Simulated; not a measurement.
# Calculated records

## Random rutile alloy of IrO2 and SiO2 (96 atoms): cost and accuracy of settings

The cell holds 96 atoms: 20 Si, 64 O and 12 Ir. Cell: a = 8.597 Å, b = 8.597 Å, c = 11.394 Å, α = 90.0°, β = 90.0°, γ = 90.0°. It derives from IrO2 (rutile) and SiO2, repeated 2×2×4. rutile IrO2, 2 x 2 x 4 conventional cells, 20 of 32 Ir sites given to Si at random (x = 0.625), lattice by Vegard's rule (cell 4.299, 4.299, 2.848, 90, 90, 90); every coordinate displaced by a Gaussian of 0.07 A.

```
method                       : Kohn-Sham DFT, PBE, PAW (set soft_2), plane waves (and 5 further levels or steps)
program                      : unnamed code
settings of one run          : cutoff 420 eV, 2×2×1 k-mesh, Fermi-Dirac occupations, smearing width 0.025 eV
cost                         : 10 runs, 13 min in all on 8 threads of Arm Neoverse V2, shared host (the runs of this entry)
notes                        : This run has no spin polarisation, although Ir can carry a moment. At 96 atoms the run with support functions medium takes roughly 2.2 times the time of plane waves (whose run also made extra analyses, so the like-for-like ratio is larger), in 16 SCF cycles against 15. The geometry was built by rule, was displaced at random and isn’t relaxed at this level: its force components are 3.6 eV/Å r.m.s. The host structure and its lattice constant were typed by rule, without a check against the phase diagram. The main run has no spin polarisation, so moments on Ir can’t form in it, and no Hubbard term. [rest of the remark cut]
free energy per atom         : -2002.4504 eV/atom
density                      : 7.675 g/cm³
pressure                     : 33.43 GPa
r.m.s. force component       : 3.627 eV/Å
wall time of the 10 DFT runs : 13 min
```

Tightening the reference moves its forces by 0.058 % with a cutoff of 600 eV, 0.56 % with the k-mesh 3×3×2 and 8.0e-4 % with the preset high at the same cutoff, within the tolerance. Of the other numerical variants, support functions medium (0.077 %) stays within 1 % of the reference; Γ point alone (2.3 %) lies over 1 %. Among the changes of functional, dispersion, potentials or spin set against this reference that can be judged, functional PBEsol moves the forces most, by 114 meV/Å r.m.s. (3.1 %). Left aside here: hamiltonian.xc = "lda", scf.mixing.algorithm = "msr1" and scf.mixing.beta = 0.2 (184 meV/Å).

[Logs are printed without paths, hosts, clocks, repeated set-up lines and the standing remarks that a program may print on its own settings, such as how far it seeks lower states.]

[Hosts, paths, dates, database ids (printed as entryN), source tags and the programs' standing remarks are cut or masked in the printed files.]
